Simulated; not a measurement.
## Te (P3_121): the gap up the ladder of methods

Wanted: a ladder of band gaps for Te (P3_121), from density functionals to G0W0.

Method: density functionals, hybrids and G0W0, plane waves, PAW.

**1. Starting point**

Symmetry: P3_121, No. 152, trigonal system. Conventional cell: a = 4.457 Å, b = 4.457 Å, c = 5.929 Å, α = 90.00°, β = 90.00°, γ = 120.00°. Nearest to Te lie 2 Te at 2.84 Å.

The cell and positions come from the Crystallography Open Database and are kept as given unless a step says otherwise. Spin-orbit coupling is left out unless a step names it.

The logs state that the PAW files were generated under PBE.

**2. LDA on the 6×6×4 mesh**

This step: DFT, LDA, plane waves, PAW; PAW set soft_1.

Input file input.yaml:

```yaml
crystal:
  lattice:
    - [4.4572, 0.0, 0.0]
    - [-2.2286, 3.8600484297, 0.0]
    - [0.0, 0.0, 5.929]
  atoms:
    - { symbol: Te, position: [0.2633, 0.0, 0.3333333333] }
    - { symbol: Te, position: [0.0, 0.2633, 0.6666666667] }
    - { symbol: Te, position: [0.7367, 0.7367, 0.0] }
kpoints:
  mp_grid: { grid: [6, 6, 4] }
  band_path:
    path:
      - [0.0, 0.0, 0.0]
      - [0.5, 0.0, 0.0]
      - [0.33333333, 0.33333333, 0.0]
      - [0.0, 0.0, 0.5]
      - [0.5, 0.0, 0.5]
      - [0.33333333, 0.33333333, 0.5]
      - [0.33333333, 0.33333333, 0.45]
    npoints: 1
hamiltonian:
  xc: lda
  pseudopotentials: { kind: paw, paw: { folder: soft_1 }, xc_functional: pbe }
scf:
  occupations: { method: fixed }
  n_extra_bands: 5
output:
  eigenvalues: true
  forces: true
  stress: true
```

Started as:

```
$ dft run input.yaml --threads 3 --pin off --max-ram 92160MiB --backend cuda --events-out ev --progress --plain --runs-dir out --devices 1 --max-vram 13GiB
```

Numbers of over 12 decimals in the logs are rounded to 6 here.

Output:

```text
scf.n_extra_bands = 5 over 24 filled bands (N_el = 48.0): the run solves 29 bands
GPUs: using 1 of 1 available (devices: 1).
Engine: dft, x86_64-unknown-linux-gnu
Pseudopotentials: kind: paw
Pseudopotential: Te, paw, valence charge 16, recommended cutoff 420 eV (normal), soft_1/Te.paw
Functional definition: SPW92
  exchange = slater_x
  correlation = pw_c
device memory: the entry about to start is reckoned to put 1.3 GiB on a device that reports 49.3 GiB free (of which the cap on the GPU budget leaves the run 13.0 GiB)
GPU FFT provider: cuFFT
GPU libraries: cuBLAS 13.8.2, cuFFT 12.4.0, cuSOLVER 12.3.4
Crystal: 3 atoms, lattice volume = 102.008 Å³
Basis set: ecut = 420 eV, 2017 PW (Γ)
Bands: 29, of which v1, the nominal top of the filled ones, is band 24 counted from 1 (23 counted from 0)
Symmetry: 6 space group operations
Space group: P3121 (ITA 152), of the structure as read, at distance tolerance 4.7e-5 Å
k-points: 24 of 144 (time reversal used)
Non-local potential: Te, projectors of the file, l = 0: 2, l = 1: 2, l = 2: 2, l = 3: 1
PAW form: soft (Blöchl's): semilocal exchange-correlation on the pseudo side does not see the compensation charge
PAW frozen core: Te, regenerated for the run's functional, and the local potential with it (the file was generated under x = pbe(κ = 0.804, μ = 0.219515), c = pbe(β = 0.066725))
PAW one-centre angular grid: Te, 590 points (default); XC on 64 Gauss nodes
Initial density: superposition of atomic densities (chi_scale 0.1, normalization cell)
Initial wavefunctions: pseudopotential atomic-orbital guess
GPU buffer pool allocated for 36000 grid points (all kernels)
GPU transforms: local potential and band sums: pruned to the plane-wave sphere, on 30×30×40
Functional: x = slater, c = lda
SCF iter   1: F=—  HF=-20481.788330 eV  |F-HF|=—  |Δ(HF+E_count)|=         —  Δρ=1.60e-2  dr2=1.87e-1  ethr=3.10e-3  ⟨swp⟩=4.7  Hψ=2616  notcnv=0  defer=66
preconditioner: auto → Resta (q_TF=auto, 2.406 Å⁻¹)  ε∞=4.2  [insulator: Δε(μ)=0.210 eV  Ē_g=8.704 eV  n_scr=22 (ndim 8)  ℏωp=15.6 eV  f_vac=0.011  ε∞_Penn≈4.2]
SCF iter   2: F=—  HF=-20481.750245 eV  |F-HF|=—  |Δ(HF+E_count)|=   3.81e-2  Δρ=8.86e-3  dr2=5.67e-2  ethr=3.89e-4  ⟨swp⟩=2.0  Hψ=1091  notcnv=0  defer=70
SCF iter   3: F=—  HF=-20481.736706 eV  |F-HF|=—  |Δ(HF+E_count)|=   1.35e-2  Δρ=7.92e-4  dr2=5.70e-4  ethr=1.18e-4  ⟨swp⟩=3.4  Hψ=1008  notcnv=0  defer=71
SCF iter   4: F=—  HF=-20481.736856 eV  |F-HF|=—  |Δ(HF+E_count)|=   1.49e-4  Δρ=2.29e-4  dr2=4.83e-5  ethr=1.19e-6  ⟨swp⟩=2.7  Hψ=1207  notcnv=0  defer=70
SCF iter   5: F=—  HF=-20481.736872 eV  |F-HF|=—  |Δ(HF+E_count)|=   1.62e-5  Δρ=3.15e-5  dr2=1.44e-6  ethr=1.01e-7  ⟨swp⟩=1.7  Hψ=764  notcnv=0  defer=70
SCF iter   6: F=—  HF=-20481.736873 eV  |F-HF|=—  |Δ(HF+E_count)|=   6.22e-7  Δρ=1.10e-5  dr2=1.00e-7  ethr=2.08e-10  ⟨swp⟩=15.9  Hψ=4859  notcnv=0
SCF iter   7: F=-20481.736873 eV  HF=-20481.736873 eV  |F-HF|=5.94e-9  |Δ(HF+E_count)|=   1.63e-8  Δρ=2.85e-6  dr2=7.81e-9  ethr=2.08e-10  ⟨swp⟩=4.0  Hψ=2520  notcnv=0
SCF 1 converged in 7 iterations: F = -20481.736873 eV  dr2 = 7.81e-9
[...]
device memory: the entry about to start is reckoned to put 1.2 GiB on a device that reports 50.1 GiB free (of which the cap on the GPU budget leaves the run 13.0 GiB)
NSCF: frozen V_eff on 7 k-points
SCF converged after 7 iterations
Free energy (F): -20481.736873 eV
Harris-Foulkes:  -20481.736873 eV  (|F-HF|=5.94e-9)
Internal energy: -20481.736873 eV  (E = F + TS)
E sigma→0 (E₀):  -20481.736873 eV
Fermi energy:    8.394173 eV
--- Per-component energies (eV) ---
  E_band       = -811.811732
  E_kinetic    = 518.691043
  E_local      = -4970.606218  (includes V_loc(G=0)·N_el)
  E_nonlocal   = 210.887326
  E_hartree    = 2461.152968
  E_xc         = -366.641603
  E_vxc        = -308.251018  (∫ρ·V_xc dr)
  E_paw        = -13550.356703  (= ΣΔE_a)
  E_vpaw       = -1184.833691  (= ΣTr[D̂ρ^β])
  E_aug_tail   = 0.000219  (compensation charges beyond the density's cutoff)
  E_ewald      = -4786.899832
  E_core_change = 2.035927  (= ΣΔE_core)
  E_smearing   = -0.000000  (= −TS)
  E_closure    = -0.000000  (closes the sum)
  Σ components = -20481.736873   (vs F -20481.736873, Δ=0.00e0)
--- Forces (eV/Å), atoms counted from 1 ---
  atom   1  Te     0.19194514    -0.00000000     0.00000000
  atom   2  Te    -0.09597257     0.16622937    -0.00000000
  atom   3  Te    -0.09597257    -0.16622937     0.00000000
  max |Σ_I F_I| component: 1.25e-16 eV/Å
--- Stress (GPa, compression-positive) ---
       -1.407926       0.000000      -0.000000
        0.000000      -1.407926       0.000000
       -0.000000       0.000000      -1.378455
  P = ⅓ Tr σ = -1.3981 GPa (-13.981 kbar)
--- Band table (eV; the first three rows and the last of 24) ---
  k-point 0: bands = [... 20 lower, 5.5948, 6.7639, 6.7639, 7.6760, 9.4126, 9.4126, 10.0379, 13.3531, ... 1 higher]
  k-point 1: bands = [... 20 lower, 5.9016, 6.9295, 6.9445, 7.6142, 9.0985, 9.1473, 9.5182, 12.8234, ... 1 higher]
  k-point 2: bands = [... 20 lower, 5.7567, 7.0947, 7.3609, 7.3609, 8.9335, 8.9450, 8.9450, 12.4582, ... 1 higher]
  k-point 23: bands = [... 20 lower, 3.4292, 7.3807, 8.3942, 8.3942, 8.5181, 9.8266, 9.8266, 14.2541, ... 1 higher]
```

The job ended after 4.2 s (1 × NVIDIA H100 80GB HBM3 (shared by 6 runs) with 3 threads of AMD EPYC 7R13 (Zen 3), shared host; peak memory 0.89 GiB; 3.6 s of CPU time).

Numbers from this step:

| Item | Value |
| --- | --- |
| pressure | -1.398 GPa |
| gap | 0.1038 eV |
| valence top at | k = (0.333, 0.333, 0.450) |
| conduction bottom at | H |
| least direct gap | 0.1239 eV |

Over mesh and listed points the gap is 0.104 eV, from k = (0.333, 0.333, 0.450) to k = (0.333, 0.333, 0.500). The least direct gap found is 0.124 eV, at k = (0.333, 0.333, 0.500). On the 6×6×4 mesh alone the same run gives 0.124 eV, so that mesh misses an edge of LDA: 0.124 − 0.104 = +0.020 eV.

**3. PBEsol on the 6×6×4 mesh**

This step: DFT, PBEsol, plane waves, PAW; PAW set soft_1.

Edit input.yaml of step 2 so:

```diff
@@ -22,3 +22,3 @@
 hamiltonian:
-  xc: lda
+  xc: pbesol
   pseudopotentials: { kind: paw, paw: { folder: soft_1 }, xc_functional: pbe }
@@ -31 +31,5 @@
   stress: true
+  write_density: true
+  write_potential: true
+  elf: true
+  volumetric_format: npy
```

Output:

```text
[...]
GPUs: using 1 of 1 available (devices: 1).
[...]
GPU FFT provider: cuFFT
GPU libraries: cuBLAS 13.8.2, cuFFT 12.4.0, cuSOLVER 12.3.4
Crystal: 3 atoms, lattice volume = 102.008 Å³
Basis set: ecut = 420 eV, 2017 PW (Γ), exchange–correlation on 60×60×80 points (8 copies of the dense FFT grid, shifted against one another)
Bands: 29, of which v1, the nominal top of the filled ones, is band 24 counted from 1 (23 counted from 0)
Symmetry: 6 space group operations
[...]
k-points: 24 of 144 (time reversal used)
[...]
GPU buffer pool allocated for 36000 grid points (all kernels)
[...]
SCF iter   1: F=—  HF=-20704.789131 eV  |F-HF|=—  |Δ(HF+E_count)|=         —  Δρ=1.58e-2  dr2=1.88e-1  ethr=3.10e-3  ⟨swp⟩=4.8  Hψ=2680  notcnv=0  defer=66
[...]
SCF iter   7: F=-20704.750456 eV  HF=-20704.750456 eV  |F-HF|=2.20e-8  |Δ(HF+E_count)|=   5.21e-7  Δρ=3.88e-6  dr2=1.84e-8  ethr=2.08e-10  ⟨swp⟩=19.7  Hψ=6407  notcnv=0
SCF 1 converged in 7 iterations: F = -20704.750456 eV  dr2 = 1.84e-8
[...]
NSCF: frozen V_eff on 7 k-points
SCF converged after 7 iterations
Free energy (F): -20704.750456 eV
[...]
Internal energy: -20704.750456 eV  (E = F + TS)
E sigma→0 (E₀):  -20704.750456 eV
Fermi energy:    8.571812 eV
[...]
--- Forces (eV/Å), atoms counted from 1 ---
  atom   1  Te     0.24884374    -0.00000000     0.00000000
  atom   2  Te    -0.12442187     0.21550500    -0.00000000
  atom   3  Te    -0.12442187    -0.21550500     0.00000000
  max |Σ_I F_I| component: 1.39e-17 eV/Å
--- Stress (GPa, compression-positive) ---
       -0.480175       0.000000      -0.000000
        0.000000      -0.480175       0.000000
       -0.000000       0.000000      -0.180660
  P = ⅓ Tr σ = -0.3803 GPa (-3.803 kbar)
--- Band table (eV; the first three rows and the last of 24) ---
  k-point 0: bands = [... 20 lower, 5.7727, 6.9232, 6.9232, 7.8396, 9.6058, 9.6058, 10.2266, 13.4784, ... 1 higher]
  k-point 1: bands = [... 20 lower, 6.0699, 7.0960, 7.1011, 7.7768, 9.2880, 9.3284, 9.7082, 12.9410, ... 1 higher]
  k-point 2: bands = [... 20 lower, 5.9193, 7.2519, 7.5243, 7.5243, 9.1093, 9.1350, 9.1350, 12.5635, ... 1 higher]
  k-point 23: bands = [... 20 lower, 3.5771, 7.5387, 8.5718, 8.5718, 8.7135, 10.0123, 10.0123, 14.3897, ... 1 higher]
```

The job ended after 5.4 s (1 × NVIDIA H100 80GB HBM3 (shared by 6 runs) with 3 threads; peak memory 0.91 GiB; 3.8 s of CPU time).

Numbers from this step:

```yaml
pressure: -0.3803 GPa
gap: 0.1226 eV
valence_top_at: k = (0.333, 0.333, 0.450)
conduction_bottom_at: H
least_direct_gap: 0.1417 eV
```

Over mesh and listed points the gap is 0.123 eV, from k = (0.333, 0.333, 0.450) to k = (0.333, 0.333, 0.500). The least direct gap found is 0.142 eV, at k = (0.333, 0.333, 0.500). On the 6×6×4 mesh alone the same run gives 0.142 eV, so that mesh misses an edge of PBEsol: 0.142 − 0.123 = +0.019 eV. PBEsol against LDA: 0.123 − 0.104 = +0.019 eV, with the same mesh, files and cutoff, and both edges at the same k points.

**4. PBE on the 6×6×4 mesh**

Levels along a band path and on the mesh show where this functional puts the band edges.

This step: DFT, PBE, plane waves, PAW; PAW set soft_1.

input.yaml, the sections that differ from step 3:

```yaml
kpoints:
  mp_grid: { grid: [6, 6, 4] }
  band_path:
    path:
      - [[0.0, 0.0, 0.0], [0.5, 0.0, 0.0], [0.33333333, 0.33333333, 0.0], [0.0, 0.0, 0.0], [0.0, 0.0, 0.5], [0.5, 0.0, 0.5], [0.33333333, 0.33333333, 0.5], [0.0, 0.0, 0.5]]
      - [[0.5, 0.0, 0.5], [0.5, 0.0, 0.0]]
      - [[0.33333333, 0.33333333, 0.5], [0.33333333, 0.33333333, 0.0]]
    npoints: 10
hamiltonian:
  xc: pbe
  pseudopotentials: { kind: paw, paw: { folder: soft_1 } }
scf:
  occupations: { method: fermi_dirac, width: 0.02 }
  n_extra_bands: 5
# crystal, output: as in step 3
```

Output:

```text
[...]
GPUs: using 1 of 1 available (devices: 1).
[...]
GPU FFT provider: cuFFT
GPU libraries: cuBLAS 13.8.2, cuFFT 12.4.0, cuSOLVER 12.3.4
Crystal: 3 atoms, lattice volume = 102.008 Å³
Basis set: ecut = 420 eV, 2017 PW (Γ), exchange–correlation on 60×60×80 points (8 copies of the dense FFT grid, shifted against one another)
[...]
k-point 0: bands = [... 20 lower, 5.9211, 7.0688, 7.0688, 7.9716, 9.7612, 9.7612, 10.3873, 13.6996, ... 1 higher]
  k-point 1: bands = [... 20 lower, 6.2088, 7.2364, 7.2505, 7.9091, 9.4598, 9.4819, 9.8883, 13.1591, ... 1 higher]
  k-point 2: bands = [... 20 lower, 6.0575, 7.3822, 7.6657, 7.6657, 9.2640, 9.3229, 9.3229, 12.7729, ... 1 higher]
  k-point 23: bands = [... 20 lower, 3.7410, 7.6745, 8.7085, 8.7085, 8.8917, 10.1695, 10.1695, 14.6186, ... 1 higher]
[key lines of the parts left out:]
SCF converged after 7 iterations
Free energy (F): -20940.129080 eV
Fermi energy:    8.807085 eV
P = ⅓ Tr σ = 2.0190 GPa (20.190 kbar)
```

It took 12 s on 1 × NVIDIA H100 80GB HBM3 (shared by 6 runs) with 3 threads; peak memory 0.92 GiB.

Numbers from this step:

- pressure: 2.019 GPa
- gap: 0.1653 eV
- valence top at: k = (0.333, 0.333, 0.450)
- conduction bottom at: H
- least direct gap: 0.1832 eV

Over mesh and path the gap is 0.165 eV, from k = (0.333, 0.333, 0.450) to k = (0.333, 0.333, 0.500). The least direct gap found is 0.183 eV, at k = (0.333, 0.333, 0.500). PBE against PBEsol: 0.165 − 0.123 = +0.042 eV. The runs also differ in occupations, so how much of this comes from the functional alone is not known.

**5. PBE+SOC on the 6×6×4 mesh**

This run has two-component orbitals with spin-orbit coupling.

This step: DFT, PBE with spin-orbit coupling, plane waves, PAW; PAW set soft_1.

input.yaml, the sections that differ from step 4:

```yaml
kpoints:
  mp_grid: { grid: [6, 6, 4] }
  band_path:
    path:
      - [0.0, 0.0, 0.0]
      - [0.5, 0.0, 0.0]
      - [0.33333333, 0.33333333, 0.0]
      - [0.0, 0.0, 0.5]
      - [0.5, 0.0, 0.5]
      - [0.33333333, 0.33333333, 0.5]
      - [0.33333333, 0.33333333, 0.45]
    npoints: 1
hamiltonian:
  xc: pbe
  pseudopotentials: { kind: paw_fr, paw: { folder: soft_1 } }
scf:
  occupations: { method: fermi_dirac, width: 0.02 }
  n_extra_bands: 10
magnetization:
  noncollinear: true
  spin_orbit: true
# crystal, output: as in step 4
```

Output:

```text
[...]
GPUs: using 1 of 1 available (devices: 1).
[...]
non-collinear run that drives no moment, with spin-orbit: no starting moment large enough to seed its density (crystal.atoms[].spin), no starting occupations that ask for one, no magnetisation constraint and no magnetic field, so the semilocal B_xc is pinned to zero
[...]
k-point 0: bands = [... 44 lower, 7.1213, 7.1213, 7.9773, 7.9773, 9.3982, 9.3982, 10.0111, 10.0111, ... 6 higher]
  k-point 1: bands = [... 44 lower, 7.2617, 7.4034, 7.8221, 7.9863, 9.2005, 9.2288, 9.6014, 9.7291, ... 6 higher]
  k-point 2: bands = [... 44 lower, 7.5209, 7.5209, 7.8005, 7.8005, 9.2001, 9.2001, 9.3012, 9.3012, ... 6 higher]
  k-point 23: bands = [... 44 lower, 8.5432, 8.5432, 8.7896, 8.9204, 8.9204, 8.9290, 10.0655, 10.1316, ... 6 higher]
[key lines of the parts left out:]
SCF converged after 8 iterations
Magnetization: |M| = 0.0000 μB,  M = (+0.0000, +0.0000, +0.0000) μB
Free energy (F): -20948.304044 eV
Fermi energy:    8.909327 eV
P = ⅓ Tr σ = 2.3065 GPa (23.065 kbar)
```

Run time: 11 s. Hardware: 1 × NVIDIA H100 80GB HBM3 (shared by 6 runs) with 3 threads; peak memory 1 GiB; 12 s of CPU time.

Numbers from this step:

```yaml
pressure: 2.306 GPa
gap: 0 eV
valence_top_at: H
conduction_bottom_at: H
least_direct_gap: 0 eV
```

Over mesh and listed points the bands touch or overlap at this level. With spin-orbit coupling the gap by band count is closed; without it, 0.165 eV.

**6. r2SCAN on the 6×6×4 mesh**

r2SCAN is a meta-GGA: it depends on the kinetic-energy density as well as on the density and its gradient.

This step: DFT, r2SCAN, plane waves, PAW; PAW set soft_1.

input.yaml, the sections that differ from step 5:

```yaml
hamiltonian:
  xc: r2scan
  pseudopotentials: { kind: paw, paw: { folder: soft_1 } }
scf:
  occupations: { method: fixed }
  n_extra_bands: 5
output:
  eigenvalues: true
  forces: true
  stress: true
# crystal, kpoints: as in step 5
# magnetization: removed
```

Output:

```text
[...]
GPUs: using 1 of 1 available (devices: 1).
[...]
GPU FFT provider: cuFFT
GPU libraries: cuBLAS 13.8.2, cuFFT 12.4.0, cuSOLVER 12.3.4
Crystal: 3 atoms, lattice volume = 102.008 Å³
Basis set: ecut = 500 eV, 2595 PW (Γ), exchange–correlation on 144×144×180 points (64 copies of the dense FFT grid, shifted against one another)
[...]
k-point 0: bands = [... 20 lower, 5.6686, 6.8404, 6.8404, 7.7444, 9.7340, 9.7340, 10.3973, 13.9316, ... 1 higher]
  k-point 1: bands = [... 20 lower, 5.9197, 6.9732, 7.0618, 7.6777, 9.4208, 9.4746, 9.9337, 13.3974, ... 1 higher]
  k-point 2: bands = [... 20 lower, 5.7508, 7.1075, 7.4474, 7.4474, 9.1939, 9.3772, 9.3772, 13.0083, ... 1 higher]
  k-point 23: bands = [... 20 lower, 3.3751, 7.4375, 8.5611, 8.5611, 8.9166, 10.1667, 10.1667, 14.8729, ... 1 higher]
[key lines of the parts left out:]
SCF converged after 7 iterations
Free energy (F): -20984.682287 eV
Fermi energy:    8.561052 eV
P = ⅓ Tr σ = 1.4783 GPa (14.783 kbar)
```

Wall time 12 s (1 × NVIDIA H100 80GB HBM3 (shared by 6 runs) with 3 threads); peak memory 1.1 GiB; 7 s of CPU time.

This step gave:

```
pressure             : 1.478 GPa
gap                  : 0.3425 eV
valence top at       : k = (0.333, 0.333, 0.450)
conduction bottom at : H
least direct gap     : 0.3556 eV
```

Over mesh and listed points the gap is 0.342 eV, from k = (0.333, 0.333, 0.450) to k = (0.333, 0.333, 0.500). The least direct gap found is 0.356 eV, at k = (0.333, 0.333, 0.500). On the 6×6×4 mesh alone the same run gives 0.356 eV, so that mesh misses an edge of r2SCAN: 0.356 − 0.342 = +0.014 eV. r2SCAN against PBEsol: 0.342 − 0.123 = +0.219 eV. The runs also differ in plane-wave cutoff (420 eV and 500 eV), so how much of this comes from the functional alone is not known.

**7. HSE06 on the 6×6×4 mesh**

HSE06 mixes in a quarter of exact exchange at short range.

This step: DFT, HSE06, plane waves, PAW; PAW set soft_1.

Edit input.yaml of step 6 so:

```diff
@@ -22,3 +22,3 @@
 hamiltonian:
-  xc: r2scan
+  xc: hse06
   pseudopotentials: { kind: paw, paw: { folder: soft_1 } }
@@ -29,3 +29 @@
   eigenvalues: true
-  forces: true
-  stress: true
```

Output:

```text
[...]
GPUs: using 1 of 1 available (devices: 1).
[...]
davidson cushion auto → on  (no smearing: the cushion is to keep the highest requested band from converging to the state above it; pin scf.eigensolver.cushion to override)
[...]
GPU FFT provider: cuFFT
GPU libraries: cuBLAS 13.8.2, cuFFT 12.4.0, cuSOLVER 12.3.4
Crystal: 3 atoms, lattice volume = 102.008 Å³
Basis set: ecut = 420 eV, 2017 PW (Γ)
[...]
Fermi energy:    8.377143 eV
[...]
--- Band table (eV; the first three rows and the last of 24) ---
  k-point 0: bands = [... 20 lower, 5.4106, 6.5226, 6.5226, 7.4847, 9.9349, 9.9349, 10.6282, 13.9848, ... 1 higher]
  k-point 1: bands = [... 20 lower, 5.6605, 6.6679, 6.7623, 7.4118, 9.6039, 9.6040, 10.0926, 13.4398, ... 1 higher]
  k-point 2: bands = [... 20 lower, 5.4738, 6.8089, 7.1674, 7.1674, 9.3569, 9.4808, 9.4808, 13.0291, ... 1 higher]
  k-point 23: bands = [... 20 lower, 2.8627, 7.1981, 8.3771, 8.3771, 9.0093, 10.3613, 10.3613, 14.9698, ... 1 higher]
[key lines of the parts left out:]
Free energy (F): -20953.227804 eV
```

Run time: 35 s. Hardware: 1 × NVIDIA H100 80GB HBM3 (shared by 6 runs) with 3 threads; peak memory 1.4 GiB.

This step gave:

```
gap                     : 0.6178 eV
valence top at          : k = (0.333, 0.333, 0.450)
conduction bottom at    : H
least direct gap        : 0.6322 eV
exact-exchange fraction : 0.25
```

Over mesh and listed points the gap is 0.618 eV, from k = (0.333, 0.333, 0.450) to k = (0.333, 0.333, 0.500). The least direct gap found is 0.632 eV, at k = (0.333, 0.333, 0.500). On the 6×6×4 mesh alone the same run gives 0.632 eV, so that mesh misses an edge of HSE06: 0.632 − 0.618 = +0.014 eV. HSE06 against PBEsol: 0.618 − 0.123 = +0.495 eV, with the same mesh, files and cutoff, and both edges at the same k points.

[end of part 1 of 3]

[Paths, hosts, dates, memory and timing lines, banners, echoed tables and standing remarks are left out of the program output.]

[Logs are printed without paths, hosts, clocks, repeated set-up lines and the standing remarks that a program may print on its own settings, such as how far it seeks lower states.]

[Runs of the session that timed out or met a known fault of the program may be left out.]

[Cells called generated may have been cut or substituted from an entry of the Crystallography Open Database or the Materials Project.]

[Hosts, paths, dates, database ids (printed as entryN), source tags and the programs' standing remarks are cut or masked in the printed files.]

[Where an RPA ε∞ is given, it is that of the G0W0 mesh and is not shown converged in it. Names of k-points follow the symmetry that the program found, which can be lower than the space group named. Band edges on a path are those of the sampled points; other points can move an edge, and change direct to indirect where valleys lie close.]

[Hybrid gaps are those of their k-mesh and are not shown converged in it.]
